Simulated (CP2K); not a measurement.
# NEXAFS of 2-vinylthiophene from linear-response TDDFT, part 2 of 2

Aim: the absorption lines of gas-phase 2-vinylthiophene (S L₂,₃ edge), atom by atom, and how they depend on functional, basis and the core-level correction.

CP2K 2026.2; core excitations of 2-vinylthiophene by linear-response TDDFT with core-valence separation.

So far. Step 2 (Geometry): The optimisation converged. Bond lengths (Å): C1–C2 1.346, C2–C3 1.454, C3–C4 1.388, C3–S7 1.737, C4–C5 1.416, C5–C6 1.381, C6–S7 1.712, C–H 1.085 to 1.093.

### Step 4. GW2X correction, S L₂,₃ edge

Level of this step: core excitations by linear-response TDDFT with core-valence separation, all-electron GAPW, PBEh(45%), GW2X correction of the core level, spin-orbit coupling (CP2K).

Changed: GW2X switched on. The orbitals of the earlier run with this functional and basis are copied in, so most of the SCF is skipped.

run.inp reads:

```
&GLOBAL
  PROJECT mol
  RUN_TYPE ENERGY
  PRINT_LEVEL LOW
  PREFERRED_DIAG_LIBRARY SCALAPACK
&END GLOBAL
&FORCE_EVAL
  &DFT
    BASIS_SET_FILE_NAME EMSL_BASIS_SETS
    POTENTIAL_FILE_NAME POTENTIAL
    AUTO_BASIS RI_XAS MEDIUM
    CHARGE 0
    &MGRID
      CUTOFF 300
      REL_CUTOFF 50
      NGRIDS 5
    &END MGRID
    &QS
      METHOD GAPW
    &END QS
    &POISSON
      PERIODIC NONE
      PSOLVER WAVELET
    &END POISSON
    &SCF
      SCF_GUESS RESTART
      EPS_SCF 1.0E-07
      MAX_SCF 60
    &END SCF
    &RELATIVISTIC
      METHOD ZORA
      ZORA_TYPE MP
      TRANSFORMATION ATOM
    &END RELATIVISTIC
    &XC
      &XC_FUNCTIONAL
        &HYB_GGA_XC_PBEH
          _BETA 0.45
        &END HYB_GGA_XC_PBEH
      &END XC_FUNCTIONAL
      &HF
        FRACTION 0.45
        &MEMORY
          MAX_MEMORY 4800
        &END MEMORY
      &END HF
    &END XC
    &XAS_TDP
      &DONOR_STATES
        DEFINE_EXCITED BY_INDEX
        ATOM_LIST 7
        STATE_TYPES 2p
        N_SEARCH 11
        LOCALIZE
      &END DONOR_STATES
      TAMM_DANCOFF T
      N_EXCITED 16
      EXCITATIONS RCS_SINGLET
      EXCITATIONS RCS_TRIPLET
      SOC
      GRID S 150 200
      &KERNEL
        RI_REGION 3
        &XC_FUNCTIONAL
          &HYB_GGA_XC_PBEH
            _BETA 0.45
          &END HYB_GGA_XC_PBEH
        &END XC_FUNCTIONAL
        &EXACT_EXCHANGE
          FRACTION 0.45
        &END EXACT_EXCHANGE
      &END KERNEL
      &GW2X
      &END GW2X
    &END XAS_TDP
    &LOCALIZE
    &END LOCALIZE
  &END DFT
  &SUBSYS
    &CELL
      ABC 15 15 15
      PERIODIC NONE
    &END CELL
    &TOPOLOGY
      &CENTER_COORDINATES
      &END CENTER_COORDINATES
    &END TOPOLOGY
    &COORD
      C    -2.546739    0.189272    0.106515
      C    -1.518226   -0.629323    0.396174
      C    -0.109007   -0.354087    0.169493
      C     0.524388    0.756095   -0.372827
      C     1.933482    0.626832   -0.425066
      C     2.377838   -0.580333    0.077228
      S     1.070744   -1.550103    0.609725
      H    -3.571244   -0.112683    0.316265
      H    -2.402444    1.172481   -0.341807
      H    -1.741901   -1.600885    0.844947
      H    -0.016489    1.633353   -0.721909
      H     2.601578    1.391097   -0.817154
      H     3.398020   -0.941716    0.158415
    &END COORD
    &KIND C
      BASIS_SET aug-cc-pVDZ
      POTENTIAL ALL
    &END KIND
    &KIND S
      BASIS_SET aug-cc-pVDZ
      POTENTIAL ALL
    &END KIND
    &KIND H
      BASIS_SET aug-cc-pVDZ
      POTENTIAL ALL
    &END KIND
  &END SUBSYS
&END FORCE_EVAL
```

Run with:

```sh
$ OMP_NUM_THREADS=2 cp2k.psmp -i run.inp -o run.out
```

Numbers of over 12 decimals in the logs are rounded to 6 here.

What it wrote:

```text
 [... SCF ...]
 Total energy:                                              -631.727777
 [...]
  # Start of calculations for donor state of type 2p for atom   7 of kind S
    The following localized MO(s) have been associated with the donor state(s)
    based on the overlap with the components of a minimal STO basis:
                                             Spin   MO index     overlap(sum)
                                                1          9          1.38299
                                                1         10          1.38194
                                                1         11          1.12124
    The next best overlap for spin 1 is 0.02025 for MO with index    8
    Mulliken population analysis retricted to the associated MO(s) yields:
                                                  Spin  MO index     charge
                                                     1         9      1.004
                                                     1        10      1.003
                                                     1        11      1.000
    - GW2X correction for donor MO with spin  1 and MO index    9:
                             iteration                convergence (eV)
                                     1                        9.182047
                                     2                        1.248327
                                     3                        0.009749
      Final GW2X shift for this donor MO (eV):   2.785401
    - GW2X correction for donor MO with spin  1 and MO index   10:
                             iteration                convergence (eV)
                                     1                        9.191136
[...]
Final GW2X shift for this donor MO (eV):   2.842234
    - GW2X correction for donor MO with spin  1 and MO index   11:
                             iteration                convergence (eV)
[...]
3                        0.010057
                                     4                        0.000001
      Final GW2X shift for this donor MO (eV):   2.843911
    Calculations done:
    First singlet XAS excitation energy (eV):                167.271622
    First triplet XAS excitation energy (eV):                167.051480
    First SOC XAS excitation energy (eV):                    166.722122
    Ionization potentials for XPS (GW2X + SOC):              172.147975
                                                             171.090376
                                                             171.007609
  !===========================================================================!
  !     End of TDDFPT driven X-rays absorption spectroscopy calculations      !
  !===========================================================================!
 ENERGY| Total FORCE_EVAL ( QS ) energy [hartree]           -629.859490
```

Elapsed: 44 s, on 2 threads of Arm Neoverse V1, shared host; peak memory 3 GiB; 78 s of CPU time.

The closing ENERGY line (-629.859 Ha) differs from the SCF total energy (-631.728 Ha); it is printed after the GW2X step and isn't used here.

The lowest line over the strength cut lies at 167.31 eV, against 164.47 eV (PBEh(45%), aug-cc-pVDZ).

Core ionisation energies at this level: S7 171.01/171.09/172.15 eV; the 2p½ level lies 1.10 eV above the 2p3/2 pair.

### Step 5. Another basis, S L₂,₃ edge

Changed: basis from aug-cc-pVDZ to pc-2.

run.inp reads:

```
&GLOBAL
  PROJECT mol
  RUN_TYPE ENERGY
  PRINT_LEVEL LOW
  PREFERRED_DIAG_LIBRARY SCALAPACK
&END GLOBAL
&FORCE_EVAL
  &DFT
    BASIS_SET_FILE_NAME EMSL_BASIS_SETS
    POTENTIAL_FILE_NAME POTENTIAL
    AUTO_BASIS RI_XAS MEDIUM
    CHARGE 0
    &MGRID
      CUTOFF 300
      REL_CUTOFF 50
      NGRIDS 5
    &END MGRID
    &QS
      METHOD GAPW
    &END QS
    &POISSON
      PERIODIC NONE
      PSOLVER WAVELET
    &END POISSON
    &SCF
      SCF_GUESS ATOMIC
      EPS_SCF 1.0E-07
      MAX_SCF 60
    &END SCF
    &RELATIVISTIC
      METHOD ZORA
      ZORA_TYPE MP
      TRANSFORMATION ATOM
    &END RELATIVISTIC
    &XC
      &XC_FUNCTIONAL
        &HYB_GGA_XC_PBEH
          _BETA 0.45
        &END HYB_GGA_XC_PBEH
      &END XC_FUNCTIONAL
      &HF
        FRACTION 0.45
        &MEMORY
          MAX_MEMORY 4800
        &END MEMORY
      &END HF
    &END XC
    &XAS_TDP
      &DONOR_STATES
        DEFINE_EXCITED BY_INDEX
        ATOM_LIST 7
        STATE_TYPES 2p
        N_SEARCH 11
        LOCALIZE
      &END DONOR_STATES
      TAMM_DANCOFF T
      N_EXCITED 16
      EXCITATIONS RCS_SINGLET
      EXCITATIONS RCS_TRIPLET
      SOC
      GRID S 150 200
      &KERNEL
        RI_REGION 3
        &XC_FUNCTIONAL
          &HYB_GGA_XC_PBEH
            _BETA 0.45
          &END HYB_GGA_XC_PBEH
        &END XC_FUNCTIONAL
        &EXACT_EXCHANGE
          FRACTION 0.45
        &END EXACT_EXCHANGE
      &END KERNEL
    &END XAS_TDP
    &LOCALIZE
    &END LOCALIZE
  &END DFT
  &SUBSYS
    &CELL
      ABC 15 15 15
      PERIODIC NONE
    &END CELL
    &TOPOLOGY
      &CENTER_COORDINATES
      &END CENTER_COORDINATES
    &END TOPOLOGY
    &COORD
      C    -2.546739    0.189272    0.106515
      C    -1.518226   -0.629323    0.396174
      C    -0.109007   -0.354087    0.169493
      C     0.524388    0.756095   -0.372827
      C     1.933482    0.626832   -0.425066
      C     2.377838   -0.580333    0.077228
      S     1.070744   -1.550103    0.609725
      H    -3.571244   -0.112683    0.316265
      H    -2.402444    1.172481   -0.341807
      H    -1.741901   -1.600885    0.844947
      H    -0.016489    1.633353   -0.721909
      H     2.601578    1.391097   -0.817154
      H     3.398020   -0.941716    0.158415
    &END COORD
    &KIND C
      BASIS_SET pc-2
      POTENTIAL ALL
    &END KIND
    &KIND S
      BASIS_SET pc-2
      POTENTIAL ALL
    &END KIND
    &KIND H
      BASIS_SET pc-2
      POTENTIAL ALL
    &END KIND
  &END SUBSYS
&END FORCE_EVAL
```

What it wrote:

```text
 [... SCF ...]
 Total energy:                                              -631.785889
 [...]
  # Start of calculations for donor state of type 2p for atom   7 of kind S
    The following localized MO(s) have been associated with the donor state(s)
    based on the overlap with the components of a minimal STO basis:
                                             Spin   MO index     overlap(sum)
                                                1          9          1.38818
[...]
1        11      1.000
    Calculations done:
    First singlet XAS excitation energy (eV):                163.881009
    First triplet XAS excitation energy (eV):                163.571693
    First SOC XAS excitation energy (eV):                    163.263260
  !===========================================================================!
  !     End of TDDFPT driven X-rays absorption spectroscopy calculations      !
  !===========================================================================!
 ENERGY| Total FORCE_EVAL ( QS ) energy [hartree]           -631.785889
```

Run time: 2.9 min. Hardware: 2 threads; peak memory 4.6 GiB; 5.3 min of CPU time.

The lowest line over the strength cut lies at 163.44 eV, against 164.47 eV (PBEh(45%), aug-cc-pVDZ).

```csv
atom,energy (eV),states,"strength, one atom"
S7 (bonded to 2 C),163.44,2,0.0010
,163.54,1,0.0004
,163.63,1,0.0050
,163.94,1,0.0042
```

### Step 6. The S L₂,₃ edge level by level

```csv
level,exact exchange (%),S7 (eV)
PBEh(45%),45,164.6
PBEh(45%) + GW2X,45,167.4
```

First maxima of the broadened partial spectra.

### Step 7. Outcome

```yaml
s_l_edge_leading_lines_pbeh_45_gw2x: S7 167.31 eV
```

**Reading.** Not shown: BHandHLYP + GW2X at the S L₂,₃ edge and BHandHLYP at the S L₂,₃ edge, which gave a spurious low root or one that runs against the share of exact exchange. Lines are vertical, at one geometry, with no vibrational structure. GW2X ionisation energies and lines can be off by 1 to 2 eV either way, and a good line position may hide errors that cancel. Rydberg lines, and the discretised continuum above threshold, depend on the basis and the box.

[Banner, clock and machine lines of the logs are left out without a mark of their own.]

[Logs are printed without paths, hosts, clocks, repeated set-up lines and the standing remarks that a program may print on its own settings, such as how far it seeks lower states.]

[Hosts, paths, dates, database ids (printed as entryN), source tags and the programs' standing remarks are cut or masked in the printed files.]
